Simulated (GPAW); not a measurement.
**puckered SnS monolayer in an electric field**

Wanted: the out-of-plane polarisability of puckered SnS monolayer.

Calculated with GPAW 26.7.0; GPAW, PAW setups; layer in a repeated cell with vacuum, relaxation of atoms and in-plane cell, in the first sound run; inputs show where later runs differ.

## (1) The starting structure

The cell holds 4 atoms: 2 Sn and 2 S. Its edges and angles: a = 4.300 Å, b = 4.080 Å, c = 18.638 Å, α = 90.0°, β = 90.0°, γ = 90.0°. Vacuum lies along c.

## (2) Relaxation

The atoms are relaxed first, since the surface dipole, and with it the work function, follows the positions of the outer layers.

run.py

```python
import json
import numpy as np
from ase import Atoms
from ase.filters import FrechetCellFilter
from ase.optimize import BFGS
from gpaw import GPAW, PW

slab = Atoms(
    ['Sn', 'S', 'S', 'Sn'],
    positions=[
        [0.25800, 0.00000, 8.00000],
        [1.89200, 2.04000, 8.10000],
        [4.04200, 0.00000, 10.53760],
        [2.40800, 2.04000, 10.63760]],
    cell=[[4.3, 0.0, 0.0], [0.0, 4.08, 0.0], [0.0, 0.0, 18.6376]],
    pbc=[True, True, True])

slab.calc = GPAW(mode=PW(600), xc='PBE', kpts={'size': (7, 7, 1), 'gamma': True},
                 occupations={'name': 'fermi-dirac', 'width': 0.05}, nbands='200%',
                 convergence={'density': 1e-05}, maxiter=200,
                 symmetry={'tolerance': 1e-3}, txt='slab.txt')
result = {}
# The in-plane cell is free; stress needs a cell that repeats along all three vectors
path = []
opt = BFGS(FrechetCellFilter(slab, mask=[1, 1, 0, 0, 0, 1]), maxstep=0.2)
opt.attach(lambda: path.append((slab.get_potential_energy(), slab.positions.tolist(), slab.get_forces().tolist())))
result['relaxed'] = bool(opt.run(fmax=0.02, steps=45))
result['path'] = path
result['cell'] = slab.cell.tolist()
print('in-plane lattice', slab.cell.cellpar().round(4)[[0, 1, 5]])
energy = slab.get_potential_energy()
fermi = slab.calc.get_fermi_level()
v = slab.calc.get_electrostatic_potential().mean((0, 1)) - fermi
n = slab.calc.get_pseudo_density().mean((0, 1))
L = slab.cell[2, 2]
z = np.arange(len(v)) * L / len(v)
low, high = slab.positions[:, 2].min(), slab.positions[:, 2].max()
below, above = np.interp([low - 5.8, high + 5.8], z, v)
slopes = [np.interp(x, z, np.gradient(v, z)) for x in (low - 5.8, high + 5.8)]
eps = np.array([[slab.calc.get_eigenvalues(k, s) for k in range(len(slab.calc.get_ibz_k_points()))]
                for s in range(slab.calc.get_number_of_spins())]) - fermi
top, bottom = eps[eps < 0].max(), eps[eps > 0].min()
dipole = slab.get_dipole_moment()[2]
print(f'energy {energy:.4f} eV, Fermi level {fermi:.4f} eV, dipole {dipole:.5f} e A')
print(f'potential 5.8 A off the faces, from the Fermi level: lower {below:.4f} eV, upper {above:.4f} eV')
print(f'slope of the potential there: lower {slopes[0]:.5f}, upper {slopes[1]:.5f} eV/A')
print(f'nearest levels on the mesh: {top:.4f} and {bottom:.4f} eV')
print('magnetic moment', round(slab.get_magnetic_moment(), 3))
result.update(energy=energy, fermi=fermi, dipole=dipole, below=below, above=above, slopes=slopes, edges=[top, bottom],
              z=z.tolist(), v=v.tolist(), n=n.tolist(), positions=slab.positions.tolist(),
              forces=slab.get_forces(apply_constraint=False).tolist(), moments=slab.get_magnetic_moments().tolist())
json.dump(result, open('result.json', 'w'))
```

Run with:

```sh
$ OMP_NUM_THREADS=1 OPENBLAS_NUM_THREADS=1 python run.py
```

The log of the run:

```text
Step          Energy          fmax
BFGS:    0      -17.784877        0.798316
BFGS:    1      -17.822033        0.671793
BFGS:    2      -17.913839        0.186220
BFGS:    3      -17.917392        0.165764
BFGS:    4      -17.919652        0.174690
BFGS:    5      -17.923608        0.184276
BFGS:    6      -17.927986        0.163837
BFGS:    7      -17.930904        0.121504
BFGS:    8      -17.932508        0.134264
BFGS:    9      -17.933749        0.135081
BFGS:   10      -17.934993        0.109494
BFGS:   11      -17.936198        0.056363
BFGS:   12      -17.936681        0.044460
BFGS:   13      -17.936790        0.033788
BFGS:   14      -17.936869        0.026308
BFGS:   15      -17.937023        0.024491
BFGS:   16      -17.937248        0.024391
BFGS:   17      -17.937447        0.017271
in-plane lattice [ 4.3181  4.0678 90.    ]
energy -17.9374 eV, Fermi level -0.8807 eV, dipole 0.00002 e A
potential 5.8 A off the faces, from the Fermi level: lower 3.9232 eV, upper 3.9232 eV
slope of the potential there: lower -0.00002, upper 0.00001 eV/A
nearest levels on the mesh: -0.7701 and 0.7677 eV
magnetic moment 0.0
```

The job ended after 26 min (1 thread of Arm Neoverse V2, shared host; peak memory 0.64 GiB).

This step gave:

```yaml
dipole_along_the_normal: 1.87e-5 e·Å
levels_nearest_the_fermi_level_on_the_mesh: -0.7701, 0.7677 eV from the Fermi level
```

Table of electrostatic potential energy of an electron (without an applied field's), less the Fermi level, planar mean by z:

| z (Å) | electrostatic potential energy of an electron (without an applied field's), less the Fermi level, planar mean (eV) |
| --- | --- |
| 0.0 | 3.92 |
| 0.5 | 3.92 |
| 1.0 | 3.92 |
| 1.5 | 3.92 |
| 2.0 | 3.92 |
| 2.5 | 3.92 |
| 3.0 | 3.92 |
| 3.5 | 3.92 |
| 4.0 | 3.92 |
| 4.5 | 3.92 |
| 5.0 | 3.91 |
| 5.5 | 3.87 |
| 6.0 | 3.70 |
| 6.5 | 3.04 |
| 7.0 | 0.517 |
| 7.5 | -7.81 |
| 8.0 | -18.7 |
| 8.5 | -9.70 |
| 9.0 | 0.153 |
| 9.5 | 1.14 |
| 10.0 | -5.81 |
| 10.5 | -18.8 |
| 11.0 | -11.3 |
| 11.5 | -0.992 |
| 12.0 | 2.65 |
| 12.5 | 3.60 |
| 13.0 | 3.84 |
| 13.5 | 3.90 |
| 14.0 | 3.92 |
| 14.5 | 3.92 |
| 15.0 | 3.92 |
| 15.5 | 3.92 |
| 16.0 | 3.92 |
| 16.5 | 3.92 |
| 17.0 | 3.92 |
| 17.5 | 3.92 |
| 18.0 | 3.92 |
| 18.5 | 3.92 |

The pseudo valence density, planar mean by z:

z (Å), pseudo valence density, planar mean (e/Å³) and a bar:
```
        4       0.00 
        5       0.00 
        6       0.01 
        7       0.14 ####
        8       0.94 ##############################
        9       0.19 ######
       10       0.33 ##########
       11       0.75 ########################
       12       0.05 ##
       13       0.00 
       14       0.00 
       15       0.00
```

The relaxation lowered the energy of the cell by 0.153 eV (energies extrapolated to zero smearing; the optimiser's log prints free energies). The largest force left on a free atom is 0.013 eV/Å.

## (3) The slab's potential

The work function is the vacuum plateau of the electrostatic potential less the Fermi level; a dipole layer lets the two faces have plateaus of their own.

This step: GPAW, PAW setups; slab in vacuum (GPAW 26.7.0).

The cell differs from the one that the last finished run ended in (c 18.638 → 18.860 Å).

run.py, as its differences from that of step 2:

```diff
@@ -3,4 +3,2 @@
 from ase import Atoms
-from ase.filters import FrechetCellFilter
-from ase.optimize import BFGS
 from gpaw import GPAW, PW
@@ -10,22 +8,15 @@
     positions=[
-        [0.25800, 0.00000, 8.00000],
-        [1.89200, 2.04000, 8.10000],
-        [4.04200, 0.00000, 10.53760],
-        [2.40800, 2.04000, 10.63760]],
-    cell=[[4.3, 0.0, 0.0], [0.0, 4.08, 0.0], [0.0, 0.0, 18.6376]],
-    pbc=[True, True, True])
+        [0.17602, -0.00000, 8.00000],
+        [1.98305, 2.03388, 8.29525],
+        [4.14209, 0.00000, 10.56503],
+        [2.33504, 2.03388, 10.86027]],
+    cell=[[4.31806, -0.0, 0.0], [0.0, 4.06775, 0.0], [0.0, 0.0, 18.8603]],
+    pbc=[True, True, False])
 
-slab.calc = GPAW(mode=PW(600), xc='PBE', kpts={'size': (7, 7, 1), 'gamma': True},
+slab.calc = GPAW(mode=PW(400), xc='PBE', kpts={'size': (7, 7, 1), 'gamma': True},
                  occupations={'name': 'fermi-dirac', 'width': 0.05}, nbands='200%',
                  convergence={'density': 1e-05}, maxiter=200,
+                 poissonsolver={'dipolelayer': 'xy'},
                  symmetry={'tolerance': 1e-3}, txt='slab.txt')
 result = {}
-# The in-plane cell is free; stress needs a cell that repeats along all three vectors
-path = []
-opt = BFGS(FrechetCellFilter(slab, mask=[1, 1, 0, 0, 0, 1]), maxstep=0.2)
-opt.attach(lambda: path.append((slab.get_potential_energy(), slab.positions.tolist(), slab.get_forces().tolist())))
-result['relaxed'] = bool(opt.run(fmax=0.02, steps=45))
-result['path'] = path
-result['cell'] = slab.cell.tolist()
-print('in-plane lattice', slab.cell.cellpar().round(4)[[0, 1, 5]])
 energy = slab.get_potential_energy()
```

The log of the run:

```text
energy -17.6712 eV, Fermi level -0.9154 eV, dipole 0.00003 e A
potential 5.8 A off the faces, from the Fermi level: lower 3.9222 eV, upper 3.9221 eV
slope of the potential there: lower -0.00005, upper 0.00005 eV/A
nearest levels on the mesh: -0.7717 and 0.7695 eV
magnetic moment 0.0
```

Wall time 50 s (1 thread); peak memory 0.26 GiB.

Numbers from this step:

* dipole along the normal: 3.14e-5 e·Å
* levels nearest the Fermi level on the mesh: -0.7717, 0.7695 eV from the Fermi level
* upper work function: 3.922 eV
* lower work function: 3.922 eV
* upper ionisation energy: 4.694 eV

The electrostatic potential energy of an electron (without an applied field's), less the Fermi level, planar mean by z:

z (Å), electrostatic potential energy of an electron (without an applied field's), less the Fermi level, planar mean (eV) and a bar from the least value:
```
      0.0        3.9 ##############################
      0.5        3.9 ##############################
      1.0        3.9 ##############################
      1.5        3.9 ##############################
      2.0        3.9 ##############################
      2.5        3.9 ##############################
      3.0        3.9 ##############################
      3.5        3.9 ##############################
      4.0        3.9 ##############################
      4.5        3.9 ##############################
      5.0        3.9 ##############################
      5.5        3.9 ##############################
      6.0        3.8 ##############################
      6.5        3.3 #############################
      7.0        1.4 ##########################
      7.5       -5.3 #################
      8.0      -17.1 
      8.5      -13.2 ######
      9.0       -1.1 #######################
      9.5        1.5 ###########################
     10.0       -3.4 ####################
     10.5      -17.1 
     11.0      -14.1 ####
     11.5       -2.6 #####################
     12.0        2.2 ############################
     12.5        3.5 #############################
     13.0        3.8 ##############################
     13.5        3.9 ##############################
     14.0        3.9 ##############################
     14.5        3.9 ##############################
     15.0        3.9 ##############################
     15.5        3.9 ##############################
     16.0        3.9 ##############################
     16.5        3.9 ##############################
     17.0        3.9 ##############################
     17.5        3.9 ##############################
     18.0        3.9 ##############################
     18.5        3.9 ##############################
```

Table of pseudo valence density, planar mean by z:

z (Å), pseudo valence density, planar mean (e/Å³) and a bar:
```
     0.00       0.00 
     0.63       0.00 
     1.26       0.00 
     1.89       0.00 
     2.51       0.00 
     3.14       0.00 
     3.77       0.00 
     4.40       0.00 
     5.24       0.00 
     5.87       0.00 
     6.50       0.03 #
     7.12       0.14 ####
     7.75       0.77 #######################
     8.38       0.59 #################
     9.01       0.22 ######
     9.64       0.16 #####
    10.27       0.41 ############
    10.90       1.02 ##############################
    11.53       0.24 #######
    12.15       0.05 #
    12.78       0.01 
    13.41       0.00 
    14.25       0.00 
    14.88       0.00 
    15.51       0.00 
    16.14       0.00 
    16.76       0.00 
    17.39       0.00 
    18.02       0.00 
    18.65       0.00
```

The layer is gapped, so the Fermi level lies somewhere inside the gap, set by smearing and numerics, and these work functions are no property of the material; the band edges below the vacuum level are. The potential is flat to 5.3e-5 eV/Å where it is read, so the vacuum is wide enough.

## (4) In a field

A uniform field along the normal polarises the slab; the atoms stay fixed, so this is the electronic response alone.

run.py, as its differences from that of step 3:

```diff
@@ -4,2 +4,3 @@
 from gpaw import GPAW, PW
+from gpaw.external import ConstantElectricField
 
@@ -19,2 +20,3 @@
                  poissonsolver={'dipolelayer': 'xy'},
+                 external=ConstantElectricField(-0.2, [0, 0, 1]),
                  symmetry={'tolerance': 1e-3}, txt='slab.txt')
```

The log of the run:

```text
energy -17.6816 eV, Fermi level -0.9179 eV, dipole -0.10420 e A
potential 5.8 A off the faces, from the Fermi level: lower 3.3889 eV, upper 4.4630 eV
slope of the potential there: lower -0.00014, upper -0.00003 eV/A
nearest levels on the mesh: -0.7707 and 0.7689 eV
magnetic moment 0.0
```

The job ended after 61 s (1 thread; peak memory 0.32 GiB).

This step gave:

```yaml
dipole_along_the_normal: -0.1042 e·Å
levels_nearest_the_fermi_level_on_the_mesh: -0.7707, 0.7689 eV from the Fermi level
potential_below_the_slab_the_applied_field_s_own_ramp_left_out: 3.389 eV from the Fermi level
potential_above_the_slab_the_applied_field_s_own_ramp_left_out: 4.463 eV from the Fermi level
```

Electrostatic potential energy of an electron (without an applied field's), less the Fermi level, planar mean against z:

| z (Å) | electrostatic potential energy of an electron (without an applied field's), less the Fermi level, planar mean (eV) |
| --- | --- |
| 0 | 3.93 |
| 1 | 3.39 |
| 2 | 3.39 |
| 3 | 3.39 |
| 4 | 3.39 |
| 5 | 3.38 |
| 6 | 3.24 |
| 7 | 0.945 |
| 8 | -17.3 |
| 9 | -1.17 |
| 10 | -3.29 |
| 11 | -13.8 |
| 12 | 2.65 |
| 13 | 4.34 |
| 14 | 4.45 |
| 15 | 4.46 |
| 16 | 4.46 |
| 17 | 4.46 |
| 18 | 4.46 |

Force by atom:

| atom | x (eV/Å) | y (eV/Å) | z (eV/Å) | size |
| --- | --- | --- | --- | --- |
| Sn1 | 0.0012 | 0.0000 | -0.0570 | 0.0570 |
| S2 | 0.0031 | 0.0000 | 0.0526 | 0.0527 |
| S3 | -0.0209 | 0.0000 | 0.0599 | 0.0634 |
| Sn4 | 0.0141 | 0.0000 | -0.0559 | 0.0576 |

The dipole is now -0.104 e Å, against 3.1e-5 in the run without a field.

## (5) In a field

run.py, as its differences from that of step 4:

```diff
@@ -20,3 +20,3 @@
                  poissonsolver={'dipolelayer': 'xy'},
-                 external=ConstantElectricField(-0.2, [0, 0, 1]),
+                 external=ConstantElectricField(-0.1, [0, 0, 1]),
                  symmetry={'tolerance': 1e-3}, txt='slab.txt')
```

The log of the run:

```text
energy -17.6738 eV, Fermi level -0.9161 eV, dipole -0.05209 e A
potential 5.8 A off the faces, from the Fermi level: lower 3.6547 eV, upper 4.1916 eV
slope of the potential there: lower -0.00010, upper 0.00001 eV/A
nearest levels on the mesh: -0.7713 and 0.7694 eV
magnetic moment 0.0
```

Wall time 61 s (1 thread); peak memory 0.32 GiB.

Numbers from this step:

- dipole along the normal: -0.05209 e·Å
- levels nearest the Fermi level on the mesh: -0.7713, 0.7694 eV from the Fermi level
- potential below the slab, the applied field's own ramp left out: 3.655 eV from the Fermi level
- potential above the slab, the applied field's own ramp left out: 4.192 eV from the Fermi level

The electrostatic potential energy of an electron (without an applied field's), less the Fermi level, planar mean by z:

| z (Å) | electrostatic potential energy of an electron (without an applied field's), less the Fermi level, planar mean (eV) |
| --- | --- |
| 0 | 3.92 |
| 1 | 3.65 |
| 2 | 3.65 |
| 3 | 3.65 |
| 4 | 3.65 |
| 5 | 3.65 |
| 6 | 3.50 |
| 7 | 1.17 |
| 8 | -17.2 |
| 9 | -1.13 |
| 10 | -3.35 |
| 11 | -14.0 |
| 12 | 2.41 |
| 13 | 4.07 |
| 14 | 4.18 |
| 15 | 4.19 |
| 16 | 4.19 |
| 17 | 4.19 |
| 18 | 4.19 |

The dipole is now -0.0521 e Å, against 3.1e-5 in the run without a field.

## (6) In a field

run.py, as its differences from that of step 5:

```diff
@@ -20,3 +20,3 @@
                  poissonsolver={'dipolelayer': 'xy'},
-                 external=ConstantElectricField(-0.1, [0, 0, 1]),
+                 external=ConstantElectricField(-0.05, [0, 0, 1]),
                  symmetry={'tolerance': 1e-3}, txt='slab.txt')
```

The log of the run:

```text
energy -17.6718 eV, Fermi level -0.9159 eV, dipole -0.02605 e A
potential 5.8 A off the faces, from the Fermi level: lower 3.7885 eV, upper 4.0570 eV
slope of the potential there: lower -0.00007, upper 0.00003 eV/A
nearest levels on the mesh: -0.7712 and 0.7698 eV
magnetic moment 0.0
```

Run time: 61 s. Hardware: 1 thread; peak memory 0.32 GiB.

## (7) Field on

run.py, as its differences from that of step 6:

```diff
@@ -20,3 +20,3 @@
                  poissonsolver={'dipolelayer': 'xy'},
-                 external=ConstantElectricField(-0.05, [0, 0, 1]),
+                 external=ConstantElectricField(0.05, [0, 0, 1]),
                  symmetry={'tolerance': 1e-3}, txt='slab.txt')
```

The log of the run:

```text
energy -17.6718 eV, Fermi level -0.9159 eV, dipole 0.02604 e A
potential 5.8 A off the faces, from the Fermi level: lower 4.0569 eV, upper 3.7885 eV
slope of the potential there: lower -0.00003, upper 0.00007 eV/A
nearest levels on the mesh: -0.7712 and 0.7698 eV
magnetic moment 0.0
```

It took 61 s on 1 thread; peak memory 0.32 GiB.

## (8) In a field

run.py, as its differences from that of step 7:

```diff
@@ -20,3 +20,3 @@
                  poissonsolver={'dipolelayer': 'xy'},
-                 external=ConstantElectricField(0.05, [0, 0, 1]),
+                 external=ConstantElectricField(0.1, [0, 0, 1]),
                  symmetry={'tolerance': 1e-3}, txt='slab.txt')
```

The log of the run:

```text
energy -17.6738 eV, Fermi level -0.9161 eV, dipole 0.05209 e A
potential 5.8 A off the faces, from the Fermi level: lower 4.1916 eV, upper 3.6547 eV
slope of the potential there: lower -0.00001, upper 0.00010 eV/A
nearest levels on the mesh: -0.7713 and 0.7694 eV
magnetic moment 0.0
```

Elapsed: 62 s, on 1 thread; peak memory 0.32 GiB.

The electrostatic potential energy of an electron (without an applied field's), less the Fermi level, planar mean by z:

z (Å), electrostatic potential energy of an electron (without an applied field's), less the Fermi level, planar mean (eV) and a bar from the least value:
```
        0        3.9 ##############################
        1        4.2 ##############################
        2        4.2 ##############################
        3        4.2 ##############################
        4        4.2 ##############################
        5        4.2 ##############################
        6        4.0 ##############################
        7        1.6 ##########################
        8      -16.9 
        9       -1.0 #######################
       10       -3.5 ###################
       11      -14.3 ####
       12        1.9 ###########################
       13        3.6 #############################
       14        3.6 #############################
       15        3.7 #############################
       16        3.7 #############################
       17        3.7 #############################
       18        3.7 #############################
```

The dipole is now 0.0521 e Å, against 3.1e-5 in the run without a field.

## (9) Field on

run.py, as its differences from that of step 8:

```diff
@@ -20,3 +20,3 @@
                  poissonsolver={'dipolelayer': 'xy'},
-                 external=ConstantElectricField(0.1, [0, 0, 1]),
+                 external=ConstantElectricField(0.2, [0, 0, 1]),
                  symmetry={'tolerance': 1e-3}, txt='slab.txt')
```

The log of the run:

```text
energy -17.6816 eV, Fermi level -0.9179 eV, dipole 0.10419 e A
potential 5.8 A off the faces, from the Fermi level: lower 4.4630 eV, upper 3.3889 eV
slope of the potential there: lower 0.00003, upper 0.00014 eV/A
nearest levels on the mesh: -0.7707 and 0.7689 eV
magnetic moment 0.0
```

Run time: 61 s. Hardware: 1 thread; peak memory 0.32 GiB.

(Part 1 of 2 ends here.)

[Logs are printed without paths, hosts, clocks, repeated set-up lines and the standing remarks that a program may print on its own settings, such as how far it seeks lower states.]

[Hosts, paths, dates, database ids (printed as entryN), source tags and the programs' standing remarks are cut or masked in the printed files.]
